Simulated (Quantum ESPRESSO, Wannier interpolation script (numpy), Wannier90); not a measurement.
# 2H PtSeTe monolayer: intrinsic spin Hall effect, part 2 of 3

How well does 2H PtSeTe monolayer turn a charge current into a spin current?

Quantum ESPRESSO and Wannier90; PBE, plane waves, spinors with spin–orbit coupling; Wannier interpolation.

So far. Step 3 (Relaxation): Over 14 geometries the lattice constant goes from 3.578 to 3.712 Å and the thickness between the outer atoms from 3.27 to 3.09 Å; the total force ends at 0.0013 eV/Å. Step 4 (The state with spin–orbit coupling): The run, held to time reversal, converged; its Fermi energy lies at 1.92 eV on this program's zero.

## Step 8: Wannier90

Level of this step: PBE plane-wave DFT on spinors with spin-orbit coupling, PseudoDojo norm-conserving fully relativistic potentials; Wannier functions (Wannier90).

The subspace is chosen for smoothness across the zone with the frozen states kept; with no localisation steps the functions are the projections of the trial orbitals on that subspace.

Input file w.win:

```
num_wann = 28
num_bands = 94
exclude_bands = 1-28
dis_win_max = 19.94
dis_froz_max = 4.17
dis_num_iter = 40
dis_conv_tol = 1e-7
dis_mix_ratio = 0.8
num_iter = 0
conv_tol = 1e-6
conv_window = 4
num_print_cycles = 50
guiding_centres = true
spinors = true
spn_formatted = true
write_u_matrices = true
begin projections
f=0.000000,0.000000,0.502751:s;d
f=0.333333,0.666667,0.592525:s;p
f=0.333333,0.666667,0.404724:s;p
end projections
begin unit_cell_cart
ang
 3.71166488 0.00000000 0.00000000
 -1.85583244 3.21439607 0.00000000
 0.00000000 0.00000000 16.43000000
end unit_cell_cart
begin atoms_frac
Pt 0.00000000 0.00000000 0.50275058
Se 0.33333333 0.66666667 0.59252541
Te 0.33333333 0.66666667 0.40472401
end atoms_frac
mp_grid = 4 4 1
begin kpoints
 0.0000000000 0.0000000000 0.0000000000
 0.0000000000 0.2500000000 0.0000000000
 0.0000000000 0.5000000000 0.0000000000
 ... (the rest of the uniform mesh)
end kpoints
```

Command:

```bash
> OMP_NUM_THREADS=1 mpirun -n 4 wannier90.x w > wannier90.out
```

Output:

```text
[excerpt: banners, tables of k-points and intermediate centres left out]
                                    SYSTEM
                                    ------
                              Lattice Vectors (Ang)
                    a_1     3.711665   0.000000   0.000000
                    a_2    -1.855832   3.214396   0.000000
                    a_3     0.000000   0.000000  16.430000
                   Unit Cell Volume:     196.02240  (Ang^3)
                        Reciprocal-Space Vectors (Ang^-1)
                    b_1     1.692821   0.977351  -0.000000
                    b_2     0.000000   1.954702   0.000000
                    b_3     0.000000  -0.000000   0.382422
 *----------------------------------------------------------------------------*
 |   Site       Fractional Coordinate          Cartesian Coordinate (Ang)     |
 +----------------------------------------------------------------------------+
 | pt   1   0.00000   0.00000   0.50275   |    0.00000   0.00000   8.26019    |
 | se   1   0.33333   0.66667   0.59253   |   -0.00000   2.14293   9.73519    |
 | te   1   0.33333   0.66667   0.40472   |   -0.00000   2.14293   6.64962    |
 *----------------------------------------------------------------------------*
                                ------------
[... cut ...]
  WF centre and spread   10  (  0.000000, -0.045144,  8.250850 )     1.05198610
  WF centre and spread   11  (  0.000000,  0.045151,  8.250850 )     1.05198655
  WF centre and spread   12  (  0.000000,  0.045151,  8.250850 )     1.05198655
  WF centre and spread   13  ( -0.000017,  2.142941,  9.718574 )     1.15766197
  WF centre and spread   14  ( -0.000017,  2.142941,  9.718574 )     1.15766197
  WF centre and spread   15  ( -0.000001,  2.142931,  9.732371 )     2.05496233
  WF centre and spread   16  ( -0.000001,  2.142931,  9.732371 )     2.05496234
  WF centre and spread   17  (  0.000017,  2.199852,  9.622826 )     2.07265050
  WF centre and spread   18  (  0.000017,  2.199852,  9.622826 )     2.07265051
  WF centre and spread   19  ( -0.000000,  2.082779,  9.622827 )     2.07271022
  WF centre and spread   20  ( -0.000000,  2.082779,  9.622827 )     2.07271022
  WF centre and spread   21  ( -0.000017,  2.142941,  6.670395 )     1.42628487
  WF centre and spread   22  ( -0.000017,  2.142941,  6.670395 )     1.42628487
  WF centre and spread   23  ( -0.000002,  2.142932,  6.536026 )     2.34031780
  WF centre and spread   24  ( -0.000002,  2.142932,  6.536026 )     2.34031780
  WF centre and spread   25  (  0.000016,  2.112069,  6.626161 )     2.18098146
  WF centre and spread   26  (  0.000016,  2.112069,  6.626161 )     2.18098146
  WF centre and spread   27  ( -0.000001,  2.175642,  6.626164 )     2.18113794
  WF centre and spread   28  ( -0.000001,  2.175642,  6.626164 )     2.18113793
  Sum of centres and spreads ( -0.000043, 34.284313,228.466673 )    45.24917540
         Spreads (Ang^2)       Omega I      =    33.100920122
        ================       Omega D      =     0.046570087
                               Omega OD     =    12.101685332
    Final Spread (Ang^2)       Omega Total  =    45.249175542
 Writing checkpoint file w.chk... done
 *---------------------------------------------------------------------------*
 |                               PLOTTING                                    |
 *---------------------------------------------------------------------------*
 *===========================================================================*
 *===========================================================================*
 All done: wannier90 exiting
```

Wannier90's subspace iteration was stopped at its cap, which is common practice; the check of the interpolation is the first test of the model.

This step gave:

```
gauge-invariant spread : 33.10 Å²
diagonal spread        : 0.04657 Å²
off-diagonal spread    : 12.10 Å²
total spread           : 45.25 Å²
```

## Step 9: Check of the interpolation

Before any sum the model is held against the path.

Input file w.win:

```
(the same file with)
geninterp = true
```

Command:

```bash
> OMP_NUM_THREADS=1 postw90.x w > geninterp.out
```

Output:

```text
[excerpt: banners, tables of k-points and intermediate centres left out]
                                    SYSTEM
                                    ------
                              Lattice Vectors (Ang)
                    a_1     3.711665   0.000000   0.000000
                    a_2    -1.855832   3.214396   0.000000
                    a_3     0.000000   0.000000  16.430000
                   Unit Cell Volume:     196.02240  (Ang^3)
                        Reciprocal-Space Vectors (Ang^-1)
                    b_1     1.692821   0.977351  -0.000000
                    b_2     0.000000   1.954702   0.000000
                    b_3     0.000000  -0.000000   0.382422
 *----------------------------------------------------------------------------*
 |   Site       Fractional Coordinate          Cartesian Coordinate (Ang)     |
 +----------------------------------------------------------------------------+
 | pt   1   0.00000   0.00000   0.50275   |    0.00000   0.00000   8.26019    |
 | se   1   0.33333   0.66667   0.59253   |   -0.00000   2.14293   9.73519    |
 | te   1   0.33333   0.66667   0.40472   |   -0.00000   2.14293   6.64962    |
 *----------------------------------------------------------------------------*
 *-------------------------------- POSTW90 -----------------------------------*
 |  Number of Wannier Functions               :                28             |
 |  Number of electrons per state             :                 1             |
 |  Scissor shift applied to conduction bands :             0.000             |
 |  Number of valence bands                   :       not defined             |
 |  Fermi energy (eV)                         :             0.000             |
 |  Output verbosity (1=low, 5=high)          :                 1             |
[... cut ...]
 *----------------------------------------------------------------------------*
 *----------------------------------------------------------------------------*
 *------------------------Generic Band Interpolation--------------------------*
 |  Compute Properties at given k-points      :                 T             |
 |  Calculate band gradients                  :                 F             |
 |  Write data into a single file             :                 T             |
 *----------------------------------------------------------------------------*
 *---------------------------------- K-MESH ----------------------------------*
 +----------------------------------------------------------------------------+
 |                    Distance to Nearest-Neighbour Shells                    |
 |                    ------------------------------------                    |
 |          Shell             Distance (Ang^-1)          Multiplicity         |
 |          -----             -----------------          ------------         |
 +----------------------------------------------------------------------------+
 | The b-vectors are chosen automatically                                     |
 | The following shells are used:                       1,  2                 |
 +----------------------------------------------------------------------------+
 |                        Shell   # Nearest-Neighbours                        |
 |                        -----   --------------------                        |
 |                          1               2                                 |
 |                          2               6                                 |
 +----------------------------------------------------------------------------+
 | Completeness relation is fully satisfied [Eq. (B1), PRB 56, 12847 (1997)]  |
 +----------------------------------------------------------------------------+
 |                  b_k Vectors (Ang^-1) and Weights (Ang^2)                  |
 |                  ----------------------------------------                  |
 |            No.         b_k(x)      b_k(y)      b_k(z)        w_b           |
 |            ---        --------------------------------     --------        |
 +----------------------------------------------------------------------------+
 |                           b_k Directions (Ang^-1)                          |
 |                           -----------------------                          |
 |            No.           x           y           z                         |
 |            ---        --------------------------------                     |
 +----------------------------------------------------------------------------+
 Reading restart information from file w.chk :
 written on   at 00:14:24 ... done
 *---------------------------------------------------------------------------*
 |                      Generic Band Interpolation routines                  |
 *---------------------------------------------------------------------------*
 |                                All done.                                  |
 *---------------------------------------------------------------------------*
 *===========================================================================*
 *===========================================================================*
 All done: postw90 exiting
```

Wannier model against the run's bands. Electronic bands along the path, in eV, zero at the Fermi level; # counts the bands kept:

```
  point    #15    #16    #17    #18    #19    #20   #21   #22
      Γ   0.36   0.36   0.57   0.57   1.00   1.00  1.57  1.57
halfway  -0.96  -0.88  -0.40  -0.37  -0.02   0.03  1.15  1.18
      M  -2.16  -2.16  -1.57  -1.57   0.99   0.99  1.34  1.34
halfway  -2.62  -2.41  -1.50  -0.96   0.52   0.56  1.10  1.20
      K  -2.78  -2.72  -1.36  -0.65  -0.02   0.12  1.12  1.31
halfway  -1.23  -1.09  -0.85  -0.72  -0.23  -0.02  1.00  1.12
      Γ   0.36   0.36   0.57   0.57   1.00   1.00  1.57  1.57
```

The same for DFT:

```
point    #15    #16    #17    #18    #19   #20   #21   #22
    Γ   0.36   0.36   0.57   0.57   1.00  1.00  1.57  1.57
    M  -2.16  -2.16  -1.57  -1.57   0.99  0.99  1.34  1.34
    K  -2.78  -2.74  -1.35  -0.65  -0.01  0.13  1.13  1.32
    Γ   0.36   0.36   0.57   0.57   1.00  1.00  1.57  1.57
```

This step gave:

```yaml
miss_along_the_path_near_the_fermi_energy_r_m_s: 0.0249 eV
miss_along_the_path_near_the_fermi_energy_largest: 0.1174 eV
```

(Continued in part 3 of 3.)

[Logs and program files are shortened in this print: banners, set-up blocks, solver, clock and traceback lines can be left out without a mark of their own.]

[Logs are printed without paths, hosts, clocks, repeated set-up lines and the standing remarks that a program may print on its own settings, such as how far it seeks lower states.]

[Hosts, paths, dates, database ids (printed as entryN), source tags and the programs' standing remarks are cut or masked in the printed files.]

[Where a cell is said to come from a database of computed structures, the database is the Materials Project.]

[Lattice constants of own cells that a recipe calls measured were typed without a cited source.]

[This study's Quantum ESPRESSO runs used version 7.5.]
